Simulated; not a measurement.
# I on Ta(110): change of the work function

Wanted: Δφ(θ) for I/Ta(110), starting from the hollow site.

Calculated with an electronic-structure code; plane-wave DFT, PBE, built-in PAW.

Report form: the programs' logs are mostly left out.

## 1. Set-up

The cell holds 4 atoms: 4 Ta. Cell: a = 2.867 Å, b = 2.867 Å, c = 25.022 Å, α = 90.0°, β = 90.0°, γ = 70.5°. Vacuum lies along c.

## 2. The clean slab

The bare slab comes first, as the zero from which every change is counted. The two lowest layers are held at bulk places and the upper ones relax. The dipole correction removes the false field that a one-sided slab makes across the periodic vacuum, so each face gets a flat vacuum level of its own.

Contents of input.yaml:

```yaml
crystal:
  lattice:
    - [2.3405234457, -1.655, 0.0]
    - [2.3405234457, 1.655, 0.0]
    - [0.0, 0.0, 25.0215703372]
  atoms:
    - { symbol: Ta, position: [0.0, 0.0, 0.3596896549] }
    - { symbol: Ta, position: [0.5, 0.5, 0.453229885] }
    - { symbol: Ta, position: [0.0, 0.0, 0.546770115] }
    - { symbol: Ta, position: [0.5, 0.5, 0.6403103451] }
kpoints:
  mp_grid: { grid: [12, 12, 1] }
hamiltonian:
  xc: pbe
scf:
  occupations: { method: fermi_dirac, width: 0.1 }
  convergence: { dr2_threshold: 1.0e-08 }
efield:
  axis: 3
  dipole_correction: true
  ramp_position: 0.97
  ramp_width: 0.06
relax:
  f_tol: 0.02
  max_steps: 60
  constraints: [{ sites: [0, 1] }]
output:
  write_potential: true
  write_density: true
  volumetric_format: npy
```

Run with:

```bash
dft run input.yaml --threads 4 --pin off --max-ram 6144MiB --backend cpu --events-out ev --progress --plain --runs-dir out
```

Run time: 19 s. Hardware: 4 threads of Arm Neoverse V1, shared host; peak memory 0.59 GiB.

The steps of the relaxation:

```
step  energy less that of the first step (eV)  largest force component (eV/Å)
   1                                   0.0000                          0.4148
   2                                   0.0216                          0.7793
   3                                  -0.0194                          0.0178
```

Relaxation step 2 was tried and not accepted.

Forces are held to the 4 operations that the run works with; a distortion that breaks them can't arise in this run.

The atoms that moved most (Å):

```csv
atom,dx,dy,dz,length
Ta4,0.000,0.000,-0.089,0.089
```

The relaxed structure:

```xyz
4
Lattice="2.3405 -1.6550 0.0000 2.3405 1.6550 0.0000 0.0000 0.0000 25.0216" Properties=species:S:1:pos:R:3
Ta    0.0000    0.0000    9.0000
Ta    2.3405    0.0000   11.3405
Ta    0.0000    0.0000   13.6834
Ta    2.3405    0.0000   15.9328
```

This step gave:

```yaml
energy_at_zero_smearing: -39726.6887 eV
work_function_upper_face: 4.767 eV
work_function_lower_face: 4.818 eV
dipole_along_the_normal: 0.002172 e·Å
step_between_the_vacuum_levels: -0.05074 eV
```

Running mean over 2.341 Å of the planar mean; the ramp of the sawtooth is left out. Electron's electrostatic potential energy less the Fermi level against z:

```
z (Å)  electron's electrostatic potential energy less the Fermi level (eV)
  3.5                                                                 4.82
  4.0                                                                 4.82
  4.5                                                                 4.81
  5.0                                                                 4.80
  5.5                                                                 4.76
  6.0                                                                 4.62
  6.5                                                                 4.21
  7.0                                                                 2.96
  7.5                                                               -0.234
  8.0                                                                -5.19
  8.5                                                                -8.90
  9.0                                                                -10.1
  9.5                                                                -10.1
 10.0                                                                -10.0
 10.5                                                               -10.00
 11.0                                                                -9.98
 11.5                                                                -9.97
 12.0                                                                -9.96
 12.5                                                                -9.95
 13.0                                                                -9.96
 13.5                                                                -10.0
 14.0                                                                -10.3
 14.5                                                                -10.7
 15.0                                                                -10.9
 15.5                                                                -10.5
 16.0                                                                -10.1
 16.5                                                                -8.57
 17.0                                                                -4.55
 17.5                                                                0.305
 18.0                                                                 3.18
 18.5                                                                 4.25
 19.0                                                                 4.60
 19.5                                                                 4.72
 20.0                                                                 4.75
 20.5                                                                 4.76
 21.0                                                                 4.77
 21.5                                                                 4.77
```

The relaxation took 3 steps and lowered the energy by 0.019 eV; the largest force on the free atoms ends at 0.018 eV/Å.

The work function of the upper face is 4.77 eV.

## 3. The covered slab, k-mesh 6×6×1, coverage 0.25 ML

System of this step: Ta16I (I/Ta(110)). The cell holds 17 atoms: 16 Ta and 1 I. Cell: a = 5.733 Å, b = 5.733 Å, c = 27.689 Å, α = 90.0°, β = 90.0°, γ = 70.5°. Vacuum lies along c.

The clean slab as it ended is repeated in the plane and the adsorbate is set on one face; the cell's size fixes the coverage, and the k-mesh shrinks with it to keep the sampling density about even. Adsorbate and upper layers relax, since the dipole depends on the height.

Contents of input.yaml:

```yaml
crystal:
  lattice:
    - [4.6810468914, -3.31, 0.0]
    - [4.6810468914, 3.31, 0.0]
    - [0.0, 0.0, 27.6889772147]
  atoms:
    - { symbol: Ta, position: [0.0, 0.0, 0.3250390916] }
    - { symbol: Ta, position: [0.25, 0.25, 0.4095681599] }
    - { symbol: Ta, position: [0.0, 0.0, 0.4941838408] }
    - { symbol: Ta, position: [0.25, 0.25, 0.5754202096] }
    - { symbol: Ta, position: [0.0, 0.5, 0.3250390916] }
    - { symbol: Ta, position: [0.25, 0.75, 0.4095681599] }
    - { symbol: Ta, position: [0.0, 0.5, 0.4941838408] }
    - { symbol: Ta, position: [0.25, 0.75, 0.5754202096] }
    - { symbol: Ta, position: [0.5, 0.0, 0.3250390916] }
    - { symbol: Ta, position: [0.75, 0.25, 0.4095681599] }
    - { symbol: Ta, position: [0.5, 0.0, 0.4941838408] }
    - { symbol: Ta, position: [0.75, 0.25, 0.5754202096] }
    - { symbol: Ta, position: [0.5, 0.5, 0.3250390916] }
    - { symbol: Ta, position: [0.75, 0.75, 0.4095681599] }
    - { symbol: Ta, position: [0.5, 0.5, 0.4941838408] }
    - { symbol: Ta, position: [0.75, 0.75, 0.5754202096] }
    - { symbol: I, position: [0.42, 0.42, 0.6749609084] }
kpoints:
  mp_grid: { grid: [6, 6, 1] }
hamiltonian:
  xc: pbe
scf:
  occupations: { method: fermi_dirac, width: 0.1 }
  convergence: { dr2_threshold: 1.0e-08 }
efield:
  axis: 3
  dipole_correction: true
  ramp_position: 0.97
  ramp_width: 0.06
relax:
  f_tol: 0.02
  max_steps: 60
  constraints: [{ sites: [0, 1, 4, 5, 8, 9, 12, 13] }]
output:
  dos: { projected: true, e_range: [-8, 4] }
  write_potential: true
  write_density: true
  volumetric_format: npy
  elf: true
```

Wall time 6.8 min (4 threads); peak memory 3.2 GiB; 26 min of CPU time.

Step by step:

| step | energy less that of the first step (eV) | largest force component (eV/Å) |
| --- | --- | --- |
| 1 | 0.0000 | 1.4673 |
| 2 | -0.3749 | 1.0363 |
| 3 | -0.5553 | 0.2670 |
| 4 | -0.6080 | 0.1536 |
| 5 | -0.6339 | 0.1188 |
| 6 | -0.6487 | 0.0455 |
| 7 | -0.6501 | 0.0309 |
| 8 | -0.6503 | 0.0032 |

The run keeps the 2 symmetry operations that it works with, so distortions that break them were not tested.

The atoms that moved most (Å):

```
atom      dx      dy      dz  length
 I17   0.743   0.000  -0.495   0.893
Ta12  -0.001  -0.154   0.051   0.163
 Ta8  -0.001   0.154   0.051   0.163
 Ta3  -0.001   0.000  -0.061   0.061
Ta15  -0.001   0.000   0.040   0.040
Ta16  -0.006   0.000   0.009   0.010
 Ta4   0.003   0.000   0.009   0.010
```

The relaxed structure:

```cif
data_structure
_symmetry_space_group_name_H-M 'P 1'
_symmetry_Int_Tables_number 1
_cell_length_a 5.7331
_cell_length_b 5.7331
_cell_length_c 27.6890
_cell_angle_alpha 90.000
_cell_angle_beta 90.000
_cell_angle_gamma 70.529
_cell_volume 858.04
loop_
_atom_site_label
_atom_site_type_symbol
_atom_site_fract_x
_atom_site_fract_y
_atom_site_fract_z
_atom_site_occupancy
Ta1 Ta 0.00000 0.00000 0.32504 1
Ta2 Ta 0.25000 0.25000 0.40957 1
Ta3 Ta 0.99993 0.99993 0.49198 1
Ta4 Ta 0.25031 0.25031 0.57576 1
Ta5 Ta 0.00000 0.50000 0.32504 1
Ta6 Ta 0.25000 0.75000 0.40957 1
Ta7 Ta 0.99993 0.49993 0.49416 1
Ta8 Ta 0.22658 0.77322 0.57725 1
Ta9 Ta 0.50000 0.00000 0.32504 1
Ta10 Ta 0.75000 0.25000 0.40957 1
Ta11 Ta 0.49993 0.99993 0.49416 1
Ta12 Ta 0.77322 0.22658 0.57725 1
Ta13 Ta 0.50000 0.50000 0.32504 1
Ta14 Ta 0.75000 0.75000 0.40957 1
Ta15 Ta 0.49993 0.49993 0.49564 1
Ta16 Ta 0.74939 0.74939 0.57574 1
I17 I 0.49931 0.49931 0.65707 1
```

This step gave:

```yaml
energy_at_zero_smearing: -166422.1507 eV
work_function_upper_face: 3.848 eV
work_function_lower_face: 4.802 eV
dipole_along_the_normal: 0.1634 e·Å
step_between_the_vacuum_levels: -0.9541 eV
```

Running mean over 2.341 Å of the planar mean; the ramp of the sawtooth is left out. Electron's electrostatic potential energy less the Fermi level against z:

```csv
z (Å),electron's electrostatic potential energy less the Fermi level (eV)
4,4.80
5,4.78
6,4.61
7,2.95
8,-5.19
9,-10.1
10,-10.0
11,-9.98
12,-10.00
13,-9.97
14,-10.1
15,-10.6
16,-10.3
17,-6.24
18,0.323
19,2.11
20,3.35
21,3.82
22,3.85
23,3.85
24,3.85
```

The density of states has structure finer than the step of the table below, so its rows give means over 0.5 eV, whole bins alone (the curve runs from -8 to 1.95 eV). Peaks (eV: height): -3.07: 23.5, -1.56: 45.0, -1.41: 45.8, -1.11: 39.0, -1.05: 41.8, -0.78: 37.1, -0.33: 32.8.

Density of states against energy, zero at the Fermi level; means over each step:

energy (eV), density of states (states/eV a cell) and a bar:
```
     -7.5        0.4 
     -7.0        0.9 #
     -6.5        1.4 #
     -6.0        2.7 ###
     -5.5        3.0 ###
     -5.0        6.4 #######
     -4.5        8.7 #########
     -4.0        9.7 ##########
     -3.5       10.9 ############
     -3.0       18.4 ####################
     -2.5       12.7 ##############
     -2.0        8.4 #########
     -1.5       24.1 ##########################
     -1.0       27.4 ##############################
     -0.5       25.0 ###########################
      0.0       21.5 #######################
      0.5       11.9 #############
      1.0       11.7 #############
      1.5       10.4 ###########
```

Projected DOS per atom over height of the atomic layer and energy from the Fermi level. Layers: Ta4 Ta4 Ta4 Ta4 I from below.

Values in states/eV, 22 rows by 5 columns, each cell a mean:
```
0.94 0.45 0.42 0.92 0.24
0.73 0.49 0.47 0.73 0.18
0.79 0.41 0.45 0.84 0.17
1.00 0.61 0.57 0.81 0.12
1.66 1.13 1.07 1.40 0.11
1.99 1.24 1.27 1.42 0.15
1.80 1.50 1.41 1.63 0.24
1.62 1.88 1.84 1.64 0.17
0.45 0.39 0.43 0.58 0.11
0.66 0.61 0.66 0.72 0.36
0.85 1.06 1.12 1.00 0.62
0.82 0.95 0.96 0.69 0.72
0.52 0.82 0.72 0.44 0.75
0.38 0.52 0.54 0.31 1.04
0.27 0.31 0.34 0.53 3.75
0.21 0.20 0.24 0.37 1.97
0.10 0.12 0.11 0.18 0.75
0.11 0.16 0.14 0.19 0.41
0.07 0.10 0.10 0.10 0.13
0.03 0.07 0.08 0.04 0.04
0.02 0.05 0.06 0.03 0.02
0.00 0.00 0.00 0.00 0.00
```
Columns: height of the atomic layer (Å) from 9 to 18.2; rows upwards: energy from the Fermi level (eV) from -7.96 to 1.95.

Valence density in the ca plane at fractional y = 0.499, with atoms of Ta and I within 0.2 Å of it. It is the smooth field of the valence electrons, not physical close to the nuclei.

Values in units of 1e0 e/Å³, 8 rows by 16 columns, each cell a mean:
```
2.7 0.3 0.2 0.3 2.8 1.8 0.3 0.2 0.1 0.0 0.0 0.0 0.0 0.0 0.0 0.0
0.5 0.2 0.3 0.2 0.4 0.3 0.3 0.2 0.1 0.1 0.0 0.0 0.0 0.0 0.0 0.0
0.8 0.3 0.3 0.2 0.8 0.5 0.2 0.2 0.4 0.8 0.2 0.0 0.0 0.0 0.0 0.0
3.2 0.3 0.2 0.3 3.2 2.4 0.2 0.2 1.7 9.5 0.5 0.0 0.0 0.0 0.0 0.0
2.7 0.3 0.2 0.3 2.7 1.9 0.2 0.2 1.2 6.3 0.4 0.0 0.0 0.0 0.0 0.0
0.4 0.2 0.3 0.2 0.4 0.3 0.2 0.2 0.3 0.4 0.1 0.0 0.0 0.0 0.0 0.0
0.8 0.3 0.3 0.3 0.8 0.5 0.3 0.2 0.1 0.1 0.0 0.0 0.0 0.0 0.0 0.0
3.2 0.4 0.2 0.4 3.3 2.2 0.3 0.2 0.1 0.0 0.0 0.0 0.0 0.0 0.0 0.0
```
Columns run along c (16.0 Å, from fractional 0.33 to 0.91 of the cell), rows up along a (5.7 Å). Atoms in or near the plane, at fractional coordinates: Ta at (0.49, 0.00), Ta at (0.50, 0.50), I at (0.66, 0.50).

Electrostatic potential energy in the ca plane at fractional y = 0.499, with atoms of Ta and I within 0.2 Å of it. With pseudopotentials it is smooth inside the atoms' cores, unlike the true potential.

Ten even steps from '0' (-51 eV) to '9' (8 eV), each cell a mean:
```
00489999997300058999999999999999999999999999
24789999998633478999999999999999999999999999
77899988999877789998899999999999999999999999
88999988999988899998899999999999999999999999
77899988999877789999899877789999999999999999
24689999998632468999998766668999999999999999
00489999997300048999998579967999999999999999
00479999997300037999997589966999999999999999
02589999998510258999998668767999999999999999
56899989999755679999999866678999999999999999
88999988999988899998899988899999999999999999
88999988999988899998899999999999999999999999
56899988998755689998999999999999999999999999
02589999997410258999999999999999999999999999
00479999997200048999999999999999999999999999
```
Columns run along c (16.0 Å, from fractional 0.33 to 0.91 of the cell; values clipped at the 3rd and 97th percentile), rows up along a (5.7 Å). Atoms in or near the plane, at fractional coordinates: Ta at (0.49, 0.00), Ta at (0.50, 0.50), I at (0.66, 0.50).

ELF in the ca plane at fractional y = 0.499, with atoms of Ta and I within 0.2 Å of it. It is the smooth field of the valence electrons, not physical close to the nuclei.

Ten even steps from '0' (0.00) to '9' (0.79), each cell a mean:
```
58636645543875862555566420000000000000000000
86346544552478633544455321000000000000000000
43355434565333335544443333443210000000000000
44565433566533456544333578887531000000000000
43355434565333335554335888899853100000000000
86346544553478733554337776789974100000000000
48636644542775762565347643379985200000000000
27636655642862772565347633369985200000000000
78436544552588852564347754589974200000000000
64345434554356424554336877899963100000000000
33465434566433346554334688998742000000000000
34465434566433346544433456665321000000000000
64346434553356424544444322221100000000000000
88436544542688843554455420000000000000000000
17636655543852762565566521000000000000000000
```
Columns run along c (16.0 Å, from fractional 0.33 to 0.91 of the cell), rows up along a (5.7 Å). Atoms in or near the plane, at fractional coordinates: Ta at (0.49, 0.00), Ta at (0.50, 0.50), I at (0.66, 0.50).

The relaxation took 8 steps and lowered the energy by 0.65 eV; the largest force on the free atoms ends at 0.0032 eV/Å.

By hand: a sheet of dipoles makes a step −p/(ε₀A) in the electron's potential. With e/ε₀ = 180.95 V·Å, p = 0.1634 e·Å and A = 30.99 Å², that is −180.95 × (0.1634) / 30.99 = -0.954 eV, and the two vacuum levels of the run differ by -0.954 eV.

The covered face has 3.85 eV, -0.92 eV against the clean one; the bare back face has moved by -0.02 eV, a measure of how thin the slab is.

[end of part 1 of 2]

[Logs are printed without paths, hosts, clocks, repeated set-up lines and the standing remarks that a program may print on its own settings, such as how far it seeks lower states.]

[Hosts, paths, dates, database ids (printed as entryN), source tags and the programs' standing remarks are cut or masked in the printed files.]

[Maps of the electrostatic potential energy from the program leave out the sawtooth potential of an applied field or a dipole correction, so their vacuum need not be flat; planar profiles and work functions include it.]

[The density of states shown here was stored with 400 of the rows of the run's finer table, so its peaks can read low, often by over a quarter, or be missed, and its means over a window can be off by a tenth or more.]
